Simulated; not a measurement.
# Band gap of Ge5F2 (fluorine-terminated (110) film, 5 layers) from density functionals to GW

Which level of theory is worth its cost for the gap of Ge5F2 (fluorine-terminated (110) film, 5 layers)?

Main program and level: unnamed code; density functionals, hybrids and G0W0, plane waves, PAW.

## Step 1: Starting point

The cell holds 14 atoms: 10 Ge and 4 F. Its edges and angles: a = 4.001 Å, b = 5.658 Å, c = 44.800 Å, α = 90.0°, β = 90.0°, γ = 90.0°. It derives from Ge. Vacuum lies along c.

Coordinates:

```cif
data_structure
_symmetry_space_group_name_H-M 'P 1'
_symmetry_Int_Tables_number 1
_cell_length_a 4.0008
_cell_length_b 5.6580
_cell_length_c 44.8000
_cell_angle_alpha 90.000
_cell_angle_beta 90.000
_cell_angle_gamma 90.000
_cell_volume 1014.12
loop_
_atom_site_label
_atom_site_type_symbol
_atom_site_fract_x
_atom_site_fract_y
_atom_site_fract_z
_atom_site_occupancy
Ge1 Ge 0.00000 0.00347 0.41078 1
Ge2 Ge 0.00000 0.75002 0.45535 1
Ge3 Ge 0.50000 0.49998 0.45535 1
Ge4 Ge 0.50000 0.24653 0.41078 1
Ge5 Ge 0.00000 0.00022 0.50000 1
Ge6 Ge 0.00000 0.75002 0.54465 1
Ge7 Ge 0.50000 0.49998 0.54465 1
Ge8 Ge 0.50000 0.24978 0.50000 1
Ge9 Ge 0.00000 0.00347 0.58922 1
Ge10 Ge 0.50000 0.24653 0.58922 1
F11 F 0.00000 0.81851 0.37965 1
F12 F 0.50000 0.43149 0.37965 1
F13 F 0.00000 0.81851 0.62035 1
F14 F 0.50000 0.43149 0.62035 1
```

The structure was relaxed with PBEsol (ions only). The runs that relaxed it are not among those shown. The Coulomb interaction is cut off across the vacuum.

## Step 2: PBEsol on the 6×4×1 mesh

Levels along a band path, at the cheap level, show where the edges lie and whether the meshes to come will hold them.

This step: DFT, PBEsol, plane waves, PAW; PAW set soft_1.

File input.yaml:

```yaml
crystal:
  lattice:
    - [4.000810168, 0.0, 0.0]
    - [0.0, 5.658, 0.0]
    - [0.0, 0.0, 44.8]
  atoms:
    - { symbol: Ge, position: [0.0, 0.0034739222, 0.4107775823] }
    - { symbol: Ge, position: [0.0, 0.7500228169, 0.4553454924] }
    - { symbol: Ge, position: [0.5, 0.4999771831, 0.4553454924] }
    - { symbol: Ge, position: [0.5, 0.2465260778, 0.4107775823] }
    - { symbol: Ge, position: [0.0, 0.0002228646, 0.5] }
    - { symbol: Ge, position: [0.0, 0.7500228169, 0.5446545076] }
    - { symbol: Ge, position: [0.5, 0.4999771831, 0.5446545076] }
    - { symbol: Ge, position: [0.5, 0.2497771354, 0.5] }
    - { symbol: Ge, position: [0.0, 0.0034739222, 0.5892224177] }
    - { symbol: Ge, position: [0.5, 0.2465260778, 0.5892224177] }
    - { symbol: F, position: [0.0, 0.8185065345, 0.3796490739] }
    - { symbol: F, position: [0.5, 0.4314934655, 0.3796490739] }
    - { symbol: F, position: [0.0, 0.8185065345, 0.6203509261] }
    - { symbol: F, position: [0.5, 0.4314934655, 0.6203509261] }
  periodic: [true, true, false]
kpoints:
  mp_grid: { grid: [6, 4, 1] }
  band_path:
    path: [[0, 0, 0], [0.5, 0, 0], [0.5, 0.5, 0], [0, 0.5, 0], [0, 0, 0]]
    npoints: 10
hamiltonian:
  xc: pbesol
  pseudopotentials: { kind: paw, paw: { folder: soft_1 }, xc_functional: pbe }
scf:
  occupations: { method: fermi_dirac, width: 0.02 }
  n_extra_bands: 8
output:
  eigenvalues: true
  forces: true
  stress: true
  write_density: true
  write_potential: true
  elf: true
  volumetric_format: npy
```

On the command line:

```console
$ dft run input.yaml --threads 3 --pin off --max-ram 92160MiB --backend cuda --events-out ev --progress --plain --runs-dir out --devices 1 --max-vram 13GiB
```

Numbers of over 12 decimals in the logs are rounded to 6 here.

What it wrote:

```text
scf.n_extra_bands = 8 over 84 filled bands (N_el = 168.0): the run solves 92 bands
GPUs: using 1 of 1 available (devices: 1).
Engine: dft, x86_64-unknown-linux-gnu
Pseudopotentials: kind: paw
Pseudopotential: Ge, paw, valence charge 14, recommended cutoff 420 eV (normal), soft_1/Ge.paw
Pseudopotential: F, paw, valence charge 7, recommended cutoff 420 eV (normal), soft_1/F.paw
Functional definition: PBEsol
  exchange = pbesol_x
  correlation = pbesol_c
device memory: the entry about to start is reckoned to put 8.0 GiB on a device that reports 21.6 GiB free (of which the cap on the GPU budget leaves the run 13.0 GiB)
GPU FFT provider: cuFFT
GPU libraries: cuBLAS 13.8.2, cuFFT 12.4.0, cuSOLVER 12.3.4
Crystal: 14 atoms, lattice volume = 1014.119 Å³
Basis set: ecut = 420 eV, 19939 PW (Γ), exchange–correlation on 54×80×600 points (8 copies of the dense FFT grid, shifted against one another)
Bands: 92, of which v1, the nominal top of the filled ones, is band 84 counted from 1 (83 counted from 0)
Symmetry: 8 space group operations
Space group: Pmma (ITA 51), of the structure as read, at distance tolerance 1.0e-4 Å
k-points: 12 of 24
Non-local potential: Ge, projectors of the file, l = 0: 2, l = 1: 2, l = 2: 3, l = 3: 1
Non-local potential: F, projectors of the file, l = 0: 2, l = 1: 2, l = 2: 1
PAW form: soft (Blöchl's): semilocal exchange-correlation on the pseudo side does not see the compensation charge
PAW frozen core: Ge, regenerated for the run's functional, and the local potential with it (the file was generated under x = pbe(κ = 0.804, μ = 0.219515), c = pbe(β = 0.066725))
PAW frozen core: F, regenerated for the run's functional, and the local potential with it (the file was generated under x = pbe(κ = 0.804, μ = 0.219515), c = pbe(β = 0.066725))
PAW one-centre angular grid: Ge, 590 points (default); XC on 64 Gauss nodes
PAW one-centre angular grid: F, 110 points (default); XC on 64 Gauss nodes
Initial density: superposition of atomic densities (neutral atoms: chi_scale 0, normalization atom)
Initial wavefunctions: pseudopotential atomic-orbital guess
GPU buffer pool allocated for 324000 grid points (all kernels)
GPU transforms: local potential and band sums: pruned to the plane-wave sphere, on 27×40×300
Functional: x = pbesol(κ = 0.804, μ = 0.123457), c = pbesol(β = 0.046)
SCF iter   1: F=—  HF=-45739.093659 eV  |F-HF|=—  |Δ(HF+E_count)|=         —  Δρ=3.46e-2  dr2=1.20e1  ethr=3.10e-3  ⟨swp⟩=8.8  Hψ=5592  notcnv=0
preconditioner: auto → Resta (q_TF=auto, 2.022 Å⁻¹)  ε∞=1.6  [insulator: Δε(μ)=0.408 eV  Ē_g=20.165 eV  σ=0.020 eV  W_gap=1.00  n_scr=152 (ndim 8)  ℏωp=15.1 eV  f_vac=0.710  D(μ)=0.00/eV (n_scr^D=0)  ε∞_Penn≈1.6  vacuum switching on, ρ_ref=2.9e-2 e/Å³]
SCF iter   2: F=—  HF=-45737.357396 eV  |F-HF|=—  |Δ(HF+E_count)|=    1.74e0  Δρ=2.83e-2  dr2=7.61e0  ethr=3.10e-3  ⟨swp⟩=4.8  Hψ=2107  notcnv=0  defer=29
SCF iter   3: F=—  HF=-45736.428942 eV  |F-HF|=—  |Δ(HF+E_count)|=   9.28e-1  Δρ=1.00e-2  dr2=1.85e0  ethr=3.10e-3  ⟨swp⟩=3.7  Hψ=2014  notcnv=0  defer=30
SCF iter   4: F=—  HF=-45736.216156 eV  |F-HF|=—  |Δ(HF+E_count)|=   2.13e-1  Δρ=4.93e-3  dr2=3.81e-1  ethr=1.10e-3  ⟨swp⟩=3.8  Hψ=1754  notcnv=0  defer=32
SCF iter   5: F=—  HF=-45736.159799 eV  |F-HF|=—  |Δ(HF+E_count)|=   5.64e-2  Δρ=1.36e-3  dr2=2.64e-2  ethr=2.27e-4  ⟨swp⟩=3.6  Hψ=1806  notcnv=0  defer=29
SCF iter   6: F=—  HF=-45736.158009 eV  |F-HF|=—  |Δ(HF+E_count)|=   1.79e-3  Δρ=3.37e-4  dr2=9.87e-4  ethr=1.57e-5  ⟨swp⟩=3.2  Hψ=1731  notcnv=0  defer=29
SCF iter   7: F=—  HF=-45736.158294 eV  |F-HF|=—  |Δ(HF+E_count)|=   2.86e-4  Δρ=9.78e-5  dr2=1.21e-4  ethr=5.88e-7  ⟨swp⟩=3.0  Hψ=1767  notcnv=0  defer=29
SCF iter   8: F=—  HF=-45736.158118 eV  |F-HF|=—  |Δ(HF+E_count)|=   1.77e-4  Δρ=2.61e-5  dr2=9.21e-6  ethr=7.23e-8  ⟨swp⟩=3.4  Hψ=2044  notcnv=0  defer=29
SCF iter   9: F=—  HF=-45736.158646 eV  |F-HF|=—  |Δ(HF+E_count)|=   5.29e-4  Δρ=7.79e-6  dr2=7.02e-7  ethr=5.48e-9  ⟨swp⟩=3.7  Hψ=2267  notcnv=0  defer=29
SCF iter  10: F=-45736.158646 eV  HF=-45736.158646 eV  |F-HF|=9.09e-10  |Δ(HF+E_count)|=   7.33e-8  Δρ=2.35e-6  dr2=4.71e-8  ethr=5.95e-11  ⟨swp⟩=24.8  Hψ=13031  notcnv=0
SCF 1 converged in 10 iterations: F = -45736.158646 eV  dr2 = 4.71e-8
[...]
device memory: the entry about to start is reckoned to put 6.3 GiB on a device that reports 19.5 GiB free (of which the cap on the GPU budget leaves the run 13.0 GiB)
NSCF: frozen V_eff on 41 k-points
WARN: The output density's exchange-correlation potential varies sharply where the density is thin. Do not read a vacuum level from v_tot or v_xc, or from such a field of the output density. On a cell that repeats whose density bears no net charge and no dipole along the vacuum's axis use v_es (v_loc + v_h of the components); under efield.dipole_correction with no amplitude use v_es + v_field, which holds any externa [...]
SCF converged after 10 iterations
Free energy (F): -45736.158646 eV
Harris-Foulkes:  -45736.158646 eV  (|F-HF|=9.09e-10)
Internal energy: -45736.158646 eV  (E = F + TS)
E sigma→0 (E₀):  -45736.158646 eV
Entropy (-TS):   -0.000000 eV (-0.000 meV/atom)
Fermi energy:    -6.463955 eV
--- Per-component energies (eV) ---
  E_band       = -4109.176377
  E_kinetic    = 1713.457219
  E_local      = -844881.582869  (includes V_loc(G=0)·N_el)
  E_nonlocal   = 2549.684772
  E_hartree    = 420381.612567
  E_xc         = -1010.223522
  E_vxc        = -1037.702087  (∫ρ·V_xc dr)
  E_paw        = -20521.392199  (= ΣΔE_a)
  E_vpaw       = -3216.246448  (= ΣTr[D̂ρ^β])
  E_aug_tail   = 0.002979  (compensation charges beyond the density's cutoff)
  E_ewald      = 396022.933258
  E_core_change = 9.349148  (= ΣΔE_core)
  E_smearing   = -0.000000  (= −TS)
  E_closure    = 0.000000  (closes the sum)
  Σ components = -45736.158646   (vs F -45736.158646, Δ=0.00e0)
--- Forces (eV/Å), atoms counted from 1 ---
  atom   1  Ge    -0.00000000    -0.00027375    -0.00063455
  atom   2  Ge    -0.00000000    -0.00010204    -0.00114519
  atom   3  Ge     0.00000000     0.00010204    -0.00114519
  atom   4  Ge     0.00000000     0.00027375    -0.00063455
  atom   5  Ge    -0.00000000     0.00057942    -0.00000000
  atom   6  Ge    -0.00000000    -0.00010204     0.00114519
  atom   7  Ge     0.00000000     0.00010204     0.00114519
  atom   8  Ge     0.00000000    -0.00057942     0.00000000
  atom   9  Ge    -0.00000000    -0.00027375     0.00063455
  atom  10  Ge     0.00000000     0.00027375     0.00063455
  atom  11  F     -0.00000000    -0.00218949     0.00256531
  atom  12  F      0.00000000     0.00218949     0.00256531
  atom  13  F     -0.00000000    -0.00218949    -0.00256531
  atom  14  F      0.00000000     0.00218949    -0.00256531
  max |Σ_I F_I| component: 1.73e-18 eV/Å
--- 2D stress c σ (N/m, compression-positive) ---
        2.777052      -0.000000       0.000000
       -0.000000       0.884283       0.000000
        0.000000       0.000000       0.000000
  P = ½ c Tr σ = 1.8307 N/m
--- Band table (eV; the first three rows and the last of 12) ---
  k-point 0: bands = [... 80 lower, -7.7966, -7.7700, -7.0626, -6.7446, -6.1792, -5.8203, -5.2709, -4.9130, ... 4 higher]
  k-point 1: bands = [... 80 lower, -7.7900, -7.7736, -7.3685, -7.3203, -6.1257, -5.7391, -5.5445, -5.1533, ... 4 higher]
  k-point 2: bands = [... 80 lower, -8.2163, -8.1251, -7.6897, -7.5919, -6.1278, -6.0956, -5.4721, -5.2247, ... 4 higher]
  k-point 11: bands = [... 80 lower, -8.4133, -8.4133, -8.3761, -8.3761, -5.7724, -5.7724, -4.0899, -4.0899, ... 4 higher]
```

The job ended after 12 s (1 × NVIDIA H100 80GB HBM3 (shared by 6 runs) with 3 threads of AMD EPYC 7R13 (Zen 3), shared host; peak memory 1.6 GiB; 16 s of CPU time).

Numbers from this step:

```
filled bands                    : 84
gap                             : 0.5503 eV
valence top at                  : Γ
conduction bottom at            : k = (0.000, 0.100, 0.000)
least direct gap                : 0.5655 eV
cell height                     : 44.8 Å
thickness between outer atoms   : 10.78 Å
ionisation potential (top face) : 6.745 eV
electron affinity (top face)    : 6.194 eV
```

The gap is indirect, with the least direct gap 0.015 eV higher.

## Step 3: PBEsol+SOC on the 6×4×1 mesh

The many-body steps leave out spin-orbit coupling, so its effect is taken from a two-component run, with twice the bands.

This step: DFT, PBEsol with spin-orbit coupling, plane waves, PAW; PAW set soft_1.

input.yaml: that of step 2 with these lines changed.

```diff
@@ -24,10 +24,18 @@
   band_path:
-    path: [[0, 0, 0], [0.5, 0, 0], [0.5, 0.5, 0], [0, 0.5, 0], [0, 0, 0]]
-    npoints: 10
+    path:
+      - [0.0, 0.0, 0.0]
+      - [0.5, 0.0, 0.0]
+      - [0.5, 0.5, 0.0]
+      - [0.0, 0.5, 0.0]
+      - [0.0, 0.1, 0.0]
+    npoints: 1
 hamiltonian:
   xc: pbesol
-  pseudopotentials: { kind: paw, paw: { folder: soft_1 }, xc_functional: pbe }
+  pseudopotentials: { kind: paw_fr, paw: { folder: soft_1 }, xc_functional: pbe }
 scf:
   occupations: { method: fermi_dirac, width: 0.02 }
-  n_extra_bands: 8
+  n_extra_bands: 16
+magnetization:
+  noncollinear: true
+  spin_orbit: true
 output:
@@ -36,5 +44 @@
   stress: true
-  write_density: true
-  write_potential: true
-  elf: true
-  volumetric_format: npy
```

What it wrote:

```text
[...]
GPUs: using 1 of 1 available (devices: 1).
[...]
non-collinear run that drives no moment, with spin-orbit: no starting moment large enough to seed its density (crystal.atoms[].spin), no starting occupations that ask for one, no magnetisation constraint and no magnetic field, so the semilocal B_xc is pinned to zero
[...]
GPU FFT provider: cuFFT
GPU libraries: cuBLAS 13.8.2, cuFFT 12.4.0, cuSOLVER 12.3.4
Crystal: 14 atoms, lattice volume = 1014.119 Å³
Basis set: ecut = 420 eV, 19939 PW (Γ), exchange–correlation on 54×80×600 points (8 copies of the dense FFT grid, shifted against one another)
Bands: 184, of which v1, the nominal top of the filled ones, is band 168 counted from 1 (167 counted from 0)
Symmetry: 8 space group operations + 8 with time reversal
[...]
k-points: 12 of 24
[...]
atom  10  Ge     0.00000000    -0.00028423    -0.00032437
  atom  11  F     -0.00000000    -0.00172460     0.00310475
  atom  12  F      0.00000000     0.00172460     0.00310475
  atom  13  F     -0.00000000    -0.00172460    -0.00310475
  atom  14  F      0.00000000     0.00172460    -0.00310475
  max |Σ_I F_I| component: 2.60e-18 eV/Å
--- 2D stress c σ (N/m, compression-positive) ---
        2.754013      -0.000000       0.000000
       -0.000000       0.865760       0.000000
        0.000000       0.000000       0.000000
  P = ½ c Tr σ = 1.8099 N/m
--- Band table (eV; the first three rows and the last of 12) ---
  k-point 0: bands = [... 164 lower, -7.0628, -7.0628, -6.7412, -6.7412, -6.1761, -6.1761, -5.8190, -5.8190, ... 12 higher]
  k-point 1: bands = [... 164 lower, -7.3663, -7.3663, -7.3144, -7.3144, -6.1249, -6.1249, -5.7385, -5.7385, ... 12 higher]
  k-point 2: bands = [... 164 lower, -7.6886, -7.6886, -7.5880, -7.5880, -6.1272, -6.1272, -6.0942, -6.0942, ... 12 higher]
  k-point 11: bands = [... 164 lower, -8.3386, -8.3386, -8.3386, -8.3386, -5.7717, -5.7717, -5.7717, -5.7717, ... 12 higher]
[key lines of the parts left out:]
SCF converged after 10 iterations
Magnetization: |M| = 0.0000 μB,  M = (+0.0000, +0.0000, +0.0000) μB
Free energy (F): -45737.106680 eV
Fermi energy:    -6.460913 eV
```

The job ended after 14 s (1 × NVIDIA H100 80GB HBM3 (shared by 6 runs) with 3 threads; peak memory 1.8 GiB; 24 s of CPU time).

Numbers from this step:

- gap: 0.5491 eV
- valence top at: Γ
- conduction bottom at: k = (0.000, 0.100, 0.000)
- least direct gap: 0.5651 eV
- cell height: 44.8 Å
- thickness between outer atoms: 10.78 Å
- ionisation potential (top face): 6.741 eV
- electron affinity (top face): 6.192 eV

The gap is that of PBEsol.

(Continued in part 2 of 2.)

[Paths, hosts, dates, memory and timing lines, banners, echoed tables and standing remarks are left out of the program output.]

[Logs are printed without paths, hosts, clocks, repeated set-up lines and the standing remarks that a program may print on its own settings, such as how far it seeks lower states.]

[Runs of the session that timed out or met a known fault of the program may be left out.]

[Cells called generated may have been cut or substituted from an entry of the Crystallography Open Database or the Materials Project.]

[Hosts, paths, dates, database ids (printed as entryN), source tags and the programs' standing remarks are cut or masked in the printed files.]
